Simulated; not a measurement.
## CaS/NaCl: a barrier between doped leads

How does the resistance of CaS/NaCl depend on the carrier density? The lead is CaS rock salt(001) and the layer set into it NaCl rock salt(001), on a common net of side 4.031 Å (-0.2 % and +0.2 % against typed lattice constants near PBE's). Layer spacings come from each crystal relaxed along the normal on that net, and the joins take the mean spacing. The first steps treat the bulk crystals alone.

Method: PBE DFT, plane waves, PAW files, in the first sound run; inputs show where later runs differ.

### Step 1. Starting point

It takes space group I4/mmm (No. 139, tetragonal). The conventional cell has a = 4.031 Å, b = 4.031 Å, c = 5.683 Å, α = 90.00°, β = 90.00°, γ = 90.00°. Nearest to Cl lie 6 Na at 2.84 to 2.85 Å. Nearest to Na lie 6 Cl at 2.84 to 2.85 Å. Farther neighbours and most contacts between anions are not listed.

### Step 2. Relaxing along the normal, strain 0.0019, crystal NaCl rock salt(001)

The crystal is held to the common net and relaxed along the normal.

Input file input.yaml:

```yaml
crystal:
  lattice:
    - [4.031, 0.0, 0.0]
    - [0.0, 4.031, 0.0]
    - [0.0, 0.0, 5.6825135911]
  atoms:
    - { symbol: Cl, position: [0.0, 0.0, 0.0] }
    - { symbol: Na, position: [0.5, 0.5, 0.0] }
    - { symbol: Cl, position: [0.5, 0.5, 0.5] }
    - { symbol: Na, position: [0.0, 0.0, 0.5] }
kpoints:
  mp_grid: { grid: [6, 6, 4] }
scf:
  occupations: { method: fixed }
  max_iter: 120
hamiltonian:
  xc: pbe
output: {}
relax:
  f_tol: 0.01
  max_steps: 40
  cell: { fix: [a, b, angles] }
```

Run with:

```console
$ dft run input.yaml --threads 4 --pin off --max-ram 16384MiB --backend cpu --events-out ev --progress --plain --runs-dir out
```

Numbers of over 12 decimals in the logs are rounded to 6 here.

Log:

```text
Engine: dft, aarch64-unknown-linux-gnu
Pseudopotentials: kind: paw
Pseudopotential: Cl, paw, valence charge 7, recommended cutoff 420 eV (normal), Cl.paw
Pseudopotential: Na, paw, valence charge 9, recommended cutoff 420 eV (normal), Na.paw
Functional definition: PBE
  parameter kappa = 0.804
  parameter beta = 0.066725
  exchange = pbe_x(kappa = kappa, mu = beta*pi^2/3)
  correlation = pbe_c(beta = beta)
Crystal: 4 atoms, lattice volume = 92.335 Å³
Basis set: ecut = 420 eV, 1827 PW (Γ), exchange–correlation on 54×54×80 points (8 copies of the dense FFT grid, shifted against one another)
Bands: 20, of which v1, the nominal top of the filled ones, is band 16 counted from 1 (15 counted from 0)
Symmetry: 32 space group operations
Space group: I4/mmm (ITA 139), of the structure as read, at distance tolerance 4.5e-5 Å
k-points: 30 of 144
Non-local potential: Cl, projectors of the file, l = 0: 2, l = 1: 2, l = 2: 2
Non-local potential: Na, projectors of the file, l = 0: 3, l = 1: 2, l = 2: 1
PAW form: soft (Blöchl's): semilocal exchange-correlation on the pseudo side does not see the compensation charge
PAW one-centre angular grid: Cl, 110 points (default); XC on 64 Gauss nodes
PAW one-centre angular grid: Na, 110 points (default); XC on 64 Gauss nodes
Initial density: superposition of atomic densities (neutral atoms: chi_scale 0, normalization atom), corrected by the library's trained network
Initial wavefunctions: pseudopotential atomic-orbital guess
Functional: x = pbe(κ = 0.804, μ = 0.219515), c = pbe(β = 0.066725)
SCF iter   1: F=—  HF=-5139.112025 eV  |F-HF|=—  |Δ(HF+E_count)|=         —  Δρ=6.11e-4  dr2=3.64e-4  ethr=1.77e-3  ⟨swp⟩=4.4  Hψ=2204  notcnv=0  defer=60
preconditioner: auto → Resta (q_TF=auto, 2.287 Å⁻¹)  ε∞=2.6  [insulator: Δε(μ)=4.995 eV  Ē_g=12.166 eV  n_scr=20 (ndim 8)  ℏωp=15.5 eV  f_vac=0.037  ε∞_Penn≈2.6]
SCF iter   2: F=—  HF=-5139.110368 eV  |F-HF|=—  |Δ(HF+E_count)|=   1.66e-3  Δρ=5.03e-4  dr2=3.18e-4  ethr=1.14e-6  ⟨swp⟩=2.8  Hψ=1453  notcnv=0  defer=60
SCF iter   3: F=—  HF=-5139.110297 eV  |F-HF|=—  |Δ(HF+E_count)|=   7.10e-5  Δρ=3.01e-4  dr2=1.21e-4  ethr=9.93e-7  ⟨swp⟩=1.0  Hψ=606  notcnv=0  defer=60
SCF iter   4: F=—  HF=-5139.110262 eV  |F-HF|=—  |Δ(HF+E_count)|=   3.54e-5  Δρ=1.18e-4  dr2=1.87e-5  ethr=3.77e-7  ⟨swp⟩=2.1  Hψ=763  notcnv=0  defer=1
SCF iter   5: F=—  HF=-5139.109940 eV  |F-HF|=—  |Δ(HF+E_count)|=   3.22e-4  Δρ=1.48e-4  dr2=2.40e-5  ethr=5.84e-8  ⟨swp⟩=2.3  Hψ=1190  notcnv=0  defer=24
SCF iter   6: F=—  HF=-5139.109935 eV  |F-HF|=—  |Δ(HF+E_count)|=   4.14e-6  Δρ=1.01e-4  dr2=1.24e-5  ethr=5.84e-8  ⟨swp⟩=1.0  Hψ=600  notcnv=0  defer=48
SCF iter   7: F=—  HF=-5139.109932 eV  |F-HF|=—  |Δ(HF+E_count)|=   3.34e-6  Δρ=4.73e-5  dr2=2.67e-6  ethr=3.87e-8  ⟨swp⟩=2.3  Hψ=799  notcnv=0  defer=28
SCF iter   8: F=—  HF=-5139.109931 eV  |F-HF|=—  |Δ(HF+E_count)|=   6.62e-7  Δρ=2.45e-5  dr2=7.54e-7  ethr=8.35e-9  ⟨swp⟩=1.8  Hψ=771  notcnv=0  defer=28
SCF iter   9: F=—  HF=-5139.109931 eV  |F-HF|=—  |Δ(HF+E_count)|=   2.22e-7  Δρ=8.88e-6  dr2=1.00e-7  ethr=2.36e-9  ⟨swp⟩=2.0  Hψ=771  notcnv=0  defer=26
SCF iter  10: F=-5139.109931 eV  HF=-5139.109931 eV  |F-HF|=1.46e-11  |Δ(HF+E_count)|=   3.27e-8  Δρ=2.09e-7  dr2=1.68e-11  ethr=3.13e-10  ⟨swp⟩=4.0  Hψ=1858  notcnv=0
SCF 1 converged in 10 iterations: F = -5139.109931 eV  dr2 = 1.68e-11
  greatest PAW one-centre occupation: 0.999 electrons in one spin orbital (limit 2), on the Na atom at site 3 (counted from 0), in its partial waves of l = 0
relax step   1: F+E_penalty+E_count = -5139.10993113 eV  Δ(F+E_penalty+E_count) = +0.000e0 eV  max|allowed force component| = 8.922e-29 eV/Å  Δτ_max = 0.0000 Å  P = +0.016 GPa  Ω = 92.335 Å³  fix = [a, b, alpha, beta, gamma]  reactions: a -0.022, b -0.022 GPa  (10 SCF iters, dr2 threshold 1.00e-7 eV, accepted)
Crystal: 4 atoms, lattice volume = 92.415 Å³
Initial density: handed on by an earlier stage of this run
Initial wavefunctions: those handed on with the density
iter 1 solved again at ethr=8.97e-9 eV; its pass at ethr=3.10e-3 eV (dr2=2.87e-6 eV) is discarded
SCF iter   1: F=—  HF=-5139.110289 eV  |F-HF|=—  |Δ(HF+E_count)|=         —  Δρ=4.88e-5  dr2=2.62e-6  ethr=8.97e-9  ⟨swp⟩=3.0  Hψ=2777  notcnv=0
automatic band count: iteration 1 solves 19 bands in place of 20: the levels show a gap, and the empty bands left out lie too high to hold charge; the band table lists the bands solved (type scf.n_extra_bands for more)
preconditioner: auto → Resta (q_TF=auto, 2.286 Å⁻¹)  ε∞=2.7  [insulator: Δε(μ)=4.995 eV  Ē_g=11.838 eV  n_scr=20 (ndim 8)  ℏωp=15.5 eV  f_vac=0.037  ε∞_Penn≈2.7]
SCF iter   2: F=—  HF=-5139.109965 eV  |F-HF|=—  |Δ(HF+E_count)|=   3.23e-4  Δρ=2.35e-5  dr2=5.08e-7  ethr=8.19e-9  ⟨swp⟩=2.0  Hψ=1069  notcnv=0  defer=9
SCF iter   3: F=—  HF=-5139.109965 eV  |F-HF|=—  |Δ(HF+E_count)|=   1.36e-7  Δρ=8.68e-6  dr2=9.54e-8  ethr=1.59e-9  ⟨swp⟩=1.0  Hψ=570  notcnv=0  defer=10
SCF iter   4: F=-5139.109965 eV  HF=-5139.109965 eV  |F-HF|=2.66e-9  |Δ(HF+E_count)|=   1.83e-8  Δρ=1.75e-6  dr2=1.70e-9  ethr=6.63e-11  ⟨swp⟩=4.0  Hψ=1834  notcnv=0
SCF 2 converged in 4 iterations: F = -5139.109965 eV  dr2 = 1.70e-9
relax step   2: F+E_penalty+E_count = -5139.10996501 eV  Δ(F+E_penalty+E_count) = -3.388e-5 eV  max|allowed force component| = 7.611e-30 eV/Å  Δτ_max = 0.0000 Å  P = -0.004 GPa  Ω = 92.415 Å³  energy of the carried Pulay correction = -1.649e-6 eV  fix = [a, b, alpha, beta, gamma]  reactions: a -0.032, b -0.032 GPa  (4 SCF iters, dr2 threshold 2.12e-8 eV, accepted)
Crystal: 4 atoms, lattice volume = 92.511 Å³
iter 1 solved again at ethr=1.31e-8 eV; its pass at ethr=3.10e-3 eV (dr2=4.18e-6 eV) is discarded
SCF iter   1: F=—  HF=-5139.110301 eV  |F-HF|=—  |Δ(HF+E_count)|=         —  Δρ=5.78e-5  dr2=3.73e-6  ethr=1.31e-8  ⟨swp⟩=3.0  Hψ=2771  notcnv=0  defer=4
automatic band count: iteration 1 solves 19 bands in place of 20: the levels show a gap, and the empty bands left out lie too high to hold charge; the band table lists the bands solved (type scf.n_extra_bands for more)
preconditioner: auto → Resta (q_TF=auto, 2.286 Å⁻¹)  ε∞=2.7  [insulator: Δε(μ)=4.992 eV  Ē_g=11.834 eV  n_scr=20 (ndim 8)  ℏωp=15.4 eV  f_vac=0.037  ε∞_Penn≈2.7]
SCF iter   2: F=—  HF=-5139.109979 eV  |F-HF|=—  |Δ(HF+E_count)|=   3.22e-4  Δρ=2.79e-5  dr2=7.62e-7  ethr=1.17e-8  ⟨swp⟩=2.0  Hψ=1069  notcnv=0  defer=11
SCF iter   3: F=—  HF=-5139.109978 eV  |F-HF|=—  |Δ(HF+E_count)|=   2.01e-7  Δρ=1.00e-5  dr2=1.34e-7  ethr=2.38e-9  ⟨swp⟩=1.0  Hψ=570  notcnv=0  defer=11
SCF iter   4: F=-5139.109978 eV  HF=-5139.109978 eV  |F-HF|=3.78e-9  |Δ(HF+E_count)|=   1.83e-8  Δρ=2.06e-6  dr2=2.37e-9  ethr=1.98e-11  ⟨swp⟩=3.0  Hψ=2697  notcnv=0
SCF 3 converged in 4 iterations: F = -5139.109978 eV  dr2 = 2.37e-9
relax step   3: F+E_penalty+E_count = -5139.10997838 eV  Δ(F+E_penalty+E_count) = -1.337e-5 eV  max|allowed force component| = 1.292e-29 eV/Å  Δτ_max = 0.0000 Å  P = -0.029 GPa  Ω = 92.511 Å³  energy of the carried Pulay correction = -3.636e-6 eV  fix = [a, b, alpha, beta, gamma]  reactions: a -0.044, b -0.044 GPa  (4 SCF iters, dr2 threshold 6.34e-9 eV, accepted)
Initial wavefunctions: pseudopotential atomic-orbital guess (no wavefunctions were taken with the density)
iter 1 solved again at ethr=1.58e-6 eV; its pass at ethr=3.10e-3 eV (dr2=5.07e-4 eV) is discarded
SCF iter   1: F=—  HF=-5139.110297 eV  |F-HF|=—  |Δ(HF+E_count)|=         —  Δρ=1.03e-5  dr2=7.47e-8  ethr=1.58e-6  ⟨swp⟩=2.5  Hψ=3603  notcnv=0  defer=60
eigensolver tolerance schedule: the retry pair's looser diagonalisation over-reported the residual by 6789.43 of it (diagonalisation noise at an unbounded share of the residual, at the tolerance the schedule requests for it); recorded, not acted on — ethr = c·dr2/N_el stays at c = 1.0e-1
preconditioner: auto → Resta (q_TF=auto, 2.286 Å⁻¹)  ε∞=2.6  [insulator: Δε(μ)=4.991 eV  Ē_g=12.160 eV  n_scr=20 (ndim 8)  ℏωp=15.4 eV  f_vac=0.037  ε∞_Penn≈2.6]
SCF iter   2: F=—  HF=-5139.109982 eV  |F-HF|=—  |Δ(HF+E_count)|=   3.16e-4  Δρ=6.23e-6  dr2=3.39e-8  ethr=2.33e-10  ⟨swp⟩=3.0  Hψ=1282  notcnv=0  defer=60
SCF iter   3: F=—  HF=-5139.109982 eV  |F-HF|=—  |Δ(HF+E_count)|=   2.73e-9  Δρ=3.53e-6  dr2=1.09e-8  ethr=1.06e-10  ⟨swp⟩=2.2  Hψ=1025  notcnv=0  defer=60
SCF iter   4: F=—  HF=-5139.109982 eV  |F-HF|=—  |Δ(HF+E_count)|=   2.57e-9  Δρ=5.45e-7  dr2=1.86e-10  ethr=3.41e-11  ⟨swp⟩=2.2  Hψ=1005  notcnv=0  defer=60
SCF iter   5: F=-5139.109982 eV  HF=-5139.109982 eV  |F-HF|=5.46e-12  |Δ(HF+E_count)|=  3.98e-10  Δρ=1.27e-7  dr2=6.82e-12  ethr=1.00e-12  ⟨swp⟩=4.0  Hψ=2036  notcnv=0
SCF 4 converged in 5 iterations: F = -5139.109982 eV  dr2 = 6.82e-12
relax step   4: F+E_penalty+E_count = -5139.10998168 eV  Δ(F+E_penalty+E_count) = -3.305e-6 eV  max|allowed force component| = 1.839e-29 eV/Å  Δτ_max = 0.0000 Å  P = -0.029 GPa  Ω = 92.511 Å³  fix = [a, b, alpha, beta, gamma]  reactions: a -0.044, b -0.044 GPa  stress off target by 6.28e-4 GPa on what of the cell is left free  SCF on the basis re-selected at this cell (its energy is not comparable with the rows above)  (5 SCF iters)
basis re-selected at this cell: Δ(F+E_penalty+E_count) = -3.305e-6 eV, ΔP = -0.000 GPa vs the last step (what re-selecting the basis moved, of the pressure what is left beyond the Pulay correction that the steps carried, after the strain that the cell walked since its last selection, with what the two solves' SCF thresholds leave and, on support functions, any second-order correction that the steps lacked; it is no m [...]
SCF converged after 5 iterations
Free energy (F): -5139.109982 eV
Harris-Foulkes:  -5139.109982 eV  (|F-HF|=5.46e-12)
Internal energy: -5139.109982 eV  (E = F + TS)
E sigma→0 (E₀):  -5139.109982 eV
Fermi energy:    0.875401 eV
--- Per-component energies (eV) ---
  E_band       = -476.957953
  E_kinetic    = 565.571122
  E_local      = -3089.553293  (includes V_loc(G=0)·N_el)
  E_nonlocal   = 287.041862
  E_hartree    = 1089.993403
  E_xc         = -293.922521
  E_vxc        = -346.413276  (∫ρ·V_xc dr)
  E_paw        = -1845.074929  (= ΣΔE_a)
  E_vpaw       = -73.591391  (= ΣTr[D̂ρ^β])
  E_aug_tail   = 0.000110  (compensation charges beyond the density's cutoff)
  E_ewald      = -1853.165736
  E_smearing   = -0.000000  (= −TS)
  E_closure    = 0.000000  (closes the sum)
  Σ components = -5139.109982   (vs F -5139.109982, Δ=0.00e0)
--- Forces (eV/Å), atoms counted from 1 ---
  atom   1  Cl     0.00000000     0.00000000     0.00000000
  atom   2  Na    -0.00000000     0.00000000     0.00000000
  atom   3  Cl    -0.00000000    -0.00000000     0.00000000
  atom   4  Na    -0.00000000     0.00000000     0.00000000
  max |Σ_I F_I| component: 2.83e-29 eV/Å
--- Stress (GPa, compression-positive) ---
       -0.044178      -0.000000      -0.000000
       -0.000000      -0.044178       0.000000
       -0.000000       0.000000       0.000628
  P = ⅓ Tr σ = -0.0292 GPa (-0.292 kbar)
--- Relaxed structure (3 steps of the walk, 3 accepted, 1 SCFs on fresh bases) ---
  F+E_penalty+E_count = -5139.10998168 eV   max|allowed force component| = 1.839e-29 eV/Å   (the final SCF, on the basis selected at the relaxed cell)
  cell:  # Å, volume = 92.5114 Å³
    - [4.031, 0, 0]
    - [0, 4.031, 0]
    - [0, 0, 5.693373]
  atoms:
    - { symbol: Cl, position: [0, 0, 0] }
    - { symbol: Na, position: [0.500000, 0.500000, 0] }
    - { symbol: Cl, position: [0.500000, 0.500000, 0.500000] }
    - { symbol: Na, position: [0, 0, 0.500000] }
```

Wall time 2.3 s (4 threads of Arm Neoverse V2, shared host); peak memory 0.36 GiB; 8 s of CPU time.

Relaxation path:

| step | energy less that of the first step (eV) | largest force component (eV/Å) | pressure (GPa) | volume (Å³) |
| --- | --- | --- | --- | --- |
| 1 | 0.0000 | 0.0000 | 0.02 | 92.33 |
| 2 | 0.0000 | 0.0000 | 0.00 | 92.41 |
| 3 | 0.0000 | 0.0000 | -0.03 | 92.51 |
| 4* | -0.0001 | 0.0000 | -0.03 | 92.51 |

Relaxation steps marked * repeat the geometry before them on a plane-wave basis chosen anew for their cell, so energy and pressure can jump there.

Forces are held to the 32 operations that the run works with; a distortion that breaks them can't arise in this run.

| conventional cell, symmetrised | before | after | change |
| --- | --- | --- | --- |
| a (Å) | 4.031 | 4.031 | +0.0 % |
| b (Å) | 4.031 | 4.031 | +0.0 % |
| c (Å) | 5.683 | 5.693 | +0.2 % |
| volume (Å³/atom) | 23.08 | 23.13 | +0.2 % |

The relaxed structure:

```xyz
4
Lattice="4.0310 0.0000 0.0000 0.0000 4.0310 0.0000 0.0000 0.0000 5.6934" Properties=species:S:1:pos:R:3 pbc="T T T"
Cl    0.0000    0.0000    0.0000
Na    2.0155    2.0155    0.0000
Cl    2.0155    2.0155    2.8467
Na    0.0000    0.0000    2.8467
```

This step gave:

| Item | Value |
| --- | --- |
| free energy | -5139.1100 eV |
| Fermi energy | 0.8754 eV |
| pressure | -0.02924 GPa |

### Step 3. The bulk crystal and its band edges, strain 0.0019, crystal NaCl rock salt(001)

The band edges of this cell are searched, off the mesh as well.

Edit input.yaml of step 2 so:

```diff
@@ -4,3 +4,3 @@
     - [0.0, 4.031, 0.0]
-    - [0.0, 0.0, 5.6825135911]
+    - [0.0, 0.0, 5.6933727042]
   atoms:
@@ -12,2 +12,3 @@
   mp_grid: { grid: [6, 6, 4] }
+  band_path: { path: [VBM, CBM], npoints: 24 }
 scf:
@@ -17,6 +18,7 @@
   xc: pbe
-output: {}
-relax:
-  f_tol: 0.01
-  max_steps: 40
-  cell: { fix: [a, b, angles] }
+output:
+  eigenvalues: true
+checkpoint:
+  write: NaCl.run
+  compress: false
+  write_wavefunctions: false
```

Log:

```text
[...]
Crystal: 4 atoms, lattice volume = 92.511 Å³
Basis set: ecut = 420 eV, 1827 PW (Γ)
Bands: 20, of which v1, the nominal top of the filled ones, is band 16 counted from 1 (15 counted from 0)
Symmetry: 32 space group operations
[...]
k-points: 30 of 144
[...]
SCF iter   1: F=—  HF=-5139.112019 eV  |F-HF|=—  |Δ(HF+E_count)|=         —  Δρ=5.95e-4  dr2=3.44e-4  ethr=1.77e-3  ⟨swp⟩=4.4  Hψ=2202  notcnv=0  defer=60
[...]
SCF iter   9: F=-5139.110270 eV  HF=-5139.110270 eV  |F-HF|=4.84e-8  |Δ(HF+E_count)|=   3.16e-7  Δρ=7.08e-6  dr2=6.97e-8  ethr=3.13e-10  ⟨swp⟩=2.9  Hψ=2158  notcnv=0
SCF 1 converged in 9 iterations: F = -5139.110270 eV  dr2 = 6.97e-8
[...]
NSCF: frozen V_eff on 40 k-points
[...]
SCF converged after 9 iterations
Free energy (F): -5139.110270 eV
[...]
Internal energy: -5139.110270 eV  (E = F + TS)
E sigma→0 (E₀):  -5139.110270 eV
Fermi energy:    0.875414 eV
[...]
--- Band table (eV; the first three rows and the last of 30) ---
  k-point 0: bands = [... 12 lower, 0.3070, 0.8743, 0.8754, 0.8754, 5.8663, 8.3001, 8.9440, 11.8752]
  k-point 1: bands = [... 12 lower, 0.3823, 0.5030, 0.7831, 0.7831, 6.5066, 8.4137, 9.2044, 11.0961]
  k-point 2: bands = [... 12 lower, 0.5743, 0.5743, 0.5743, 0.5743, 7.7943, 7.7943, 9.9637, 9.9637]
  k-point 29: bands = [... 12 lower, -0.2493, -0.2493, 0.1608, 0.1608, 9.5489, 9.5489, 10.4663, 10.4663]
```

Run time: 2 s. Hardware: 4 threads; peak memory 0.34 GiB.

Numbers from this step:

| Quantity | Value |
| --- | --- |
| free energy | -5139.1103 eV |
| gap on the k-mesh | 4.991 eV |
| gap on path | 4.991 eV, by band count; negative where bands overlap |
| edge places on path | 0, 0 1/A along the path |

Levels at VBM (eV): -1.58, -0.57, -0.57, 0.00, 0.00, 0.00, 4.99, 7.42.

The searched edges give 4.99 eV, as on the mesh.

### Step 4. Relaxing along the normal, strain -0.0016, crystal CaS rock salt(001)

System of this step: CaS. It takes space group I4/mmm (No. 139, tetragonal). The conventional cell has a = 4.031 Å, b = 4.031 Å, c = 5.717 Å, α = 90.00°, β = 90.00°, γ = 90.00°. Nearest to S lie 6 Ca at 2.85 to 2.86 Å. Nearest to Ca lie 6 S at 2.85 to 2.86 Å. Farther neighbours and most contacts between anions are not listed.

The crystal is held to the common net and relaxed along the normal.

Input file input.yaml:

```yaml
crystal:
  lattice:
    - [4.031, 0.0, 0.0]
    - [0.0, 4.031, 0.0]
    - [0.0, 0.0, 5.7165135911]
  atoms:
    - { symbol: S, position: [0.0, 0.0, 0.0] }
    - { symbol: Ca, position: [0.5, 0.5, 0.0] }
    - { symbol: S, position: [0.5, 0.5, 0.5] }
    - { symbol: Ca, position: [0.0, 0.0, 0.5] }
kpoints:
  mp_grid: { grid: [6, 6, 4] }
scf:
  occupations: { method: fixed }
  max_iter: 120
hamiltonian:
  xc: pbe
output: {}
relax:
  f_tol: 0.01
  max_steps: 40
  cell: { fix: [a, b, angles] }
```

Log:

```text
[...]
Crystal: 4 atoms, lattice volume = 92.887 Å³
Basis set: ecut = 420 eV, 1843 PW (Γ), exchange–correlation on 54×54×80 points (8 copies of the dense FFT grid, shifted against one another)
Bands: 20, of which v1, the nominal top of the filled ones, is band 16 counted from 1 (15 counted from 0)
Symmetry: 32 space group operations
[...]
k-points: 30 of 144
[...]
SCF iter   1: F=—  HF=-5446.522817 eV  |F-HF|=—  |Δ(HF+E_count)|=         —  Δρ=3.23e-4  dr2=5.00e-5  ethr=1.77e-3  ⟨swp⟩=4.5  Hψ=2615  notcnv=0  defer=48
[...]
SCF iter   7: F=-5446.523359 eV  HF=-5446.523359 eV  |F-HF|=1.35e-8  |Δ(HF+E_count)|=   2.98e-8  Δρ=2.89e-6  dr2=1.59e-8  ethr=3.13e-10  ⟨swp⟩=4.0  Hψ=1883  notcnv=0
SCF 1 converged in 7 iterations: F = -5446.523359 eV  dr2 = 1.59e-8
[...]
relax step   1: F+E_penalty+E_count = -5446.52335881 eV  Δ(F+E_penalty+E_count) = +0.000e0 eV  max|allowed force component| = 2.490e-29 eV/Å  Δτ_max = 0.0000 Å  P = +0.179 GPa  Ω = 92.887 Å³  fix = [a, b, alpha, beta, gamma]  reactions: a +0.273, b +0.273 GPa  (7 SCF iters, dr2 threshold 1.00e-7 eV, accepted)
[...]
SCF iter   5: F=-5446.523359 eV  HF=-5446.523359 eV  |F-HF|=3.27e-11  |Δ(HF+E_count)|=  2.06e-10  Δρ=1.84e-7  dr2=8.77e-12  ethr=1.00e-12  ⟨swp⟩=4.1  Hψ=2009  notcnv=0
SCF 2 converged in 5 iterations: F = -5446.523359 eV  dr2 = 8.77e-12
relax step   2: F+E_penalty+E_count = -5446.52335881 eV  Δ(F+E_penalty+E_count) = -8.290e-9 eV  max|allowed force component| = 3.530e-29 eV/Å  Δτ_max = 0.0000 Å  P = +0.179 GPa  Ω = 92.887 Å³  fix = [a, b, alpha, beta, gamma]  reactions: a +0.273, b +0.273 GPa  stress off target by 8.90e-3 GPa on what of the cell is left free  SCF on the basis re-selected at this cell (its energy is not comparable with the rows above)  (5 SCF iters)
[...]
SCF converged after 5 iterations
Free energy (F): -5446.523359 eV
[...]
Internal energy: -5446.523359 eV  (E = F + TS)
E sigma→0 (E₀):  -5446.523359 eV
Fermi energy:    5.910261 eV
[...]
--- Stress (GPa, compression-positive) ---
        0.273222       0.000000       0.000000
        0.000000       0.273222       0.000000
        0.000000       0.000000      -0.008901
  P = ⅓ Tr σ = 0.1792 GPa (1.792 kbar)
--- Relaxed structure (1 steps of the walk, 1 accepted, 1 SCFs on fresh bases) ---
[...]
cell:  # Å, volume = 92.8874 Å³
    - [4.031, 0.0, 0.0]
    - [0.0, 4.031, 0.0]
    - [0.0, 0.0, 5.7165135911]
  atoms:
    - { symbol: S, position: [0.0, 0.0, 0.0] }
    - { symbol: Ca, position: [0.500000, 0.500000, 0.0] }
    - { symbol: S, position: [0.500000, 0.500000, 0.500000] }
    - { symbol: Ca, position: [0.0, 0.0, 0.500000] }
```

Elapsed: 1.4 s, on 4 threads; peak memory 0.37 GiB; 4.7 s of CPU time.

Little changed from the start: no atom moved by 0.005 Å and no cell edge by 0.1 %.

Numbers from this step:

```yaml
free_energy: -5446.5234 eV
fermi_energy: 5.910 eV
pressure: 0.1792 GPa
```

(Continued in part 2 of 3.)

[Logs are printed without paths, hosts, clocks, repeated set-up lines and the standing remarks that a program may print on its own settings, such as how far it seeks lower states.]

[Hosts, paths, dates, database ids (printed as entryN), source tags and the programs' standing remarks are cut or masked in the printed files.]
